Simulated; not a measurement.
Computed results, one entry a study.

```
Is Mn3BSb (Mn3SbB antiperovskite) a stable metal?
1.0
     4.09875    0.00000    0.00000
     0.00000    4.09875    0.00000
     0.00000    0.00000    4.09875
Sb Mn B
1 3 1
Direct
  0.00000 0.00000 0.00000
  0.50000 0.50000 0.00000
  0.50000 0.00000 0.50000
  0.00000 0.50000 0.50000
  0.50000 0.50000 0.50000
# method: DFT PBE, scalar-relativistic, plane waves, PAW
# program: unnamed code
# settings of one run: cutoff 420 eV, 6×6×6 k-mesh, Gaussian occupations, smearing width 0.15 eV, collinear spin, 2×2×2 q-mesh, starting moments 0 2.86 2.86 2.86 -0.22 μB
# cost: 5 runs, 13 min in all on 4 threads of Arm Neoverse V1, shared host (the runs of this entry)
# notes: The structure was built from a prototype and need not be the compound’s stable phase. The run is spin-polarised, with a total moment of 8.59 μB a cell (absolute 9.36). The program’s warnings: vibrations at or below zero. The structure is a hand-built model. The structure was built by hand as an ordered model, and its stability against other phases was not tested.
# phonon run of the rows without a label of their own: PBE, q 2×2×2, k 6×6×6
# softest mode on the q mesh: -87.2 cm⁻¹ at q = (0, 0.5, 0.5)
# highest frequency, solved or plainly interpolated: 614 cm⁻¹
```

[Logs are printed without paths, hosts, clocks, repeated set-up lines and the standing remarks that a program may print on its own settings, such as how far it seeks lower states.]

[Hosts, paths, dates, database ids (printed as entryN), source tags and the programs' standing remarks are cut or masked in the printed files.]
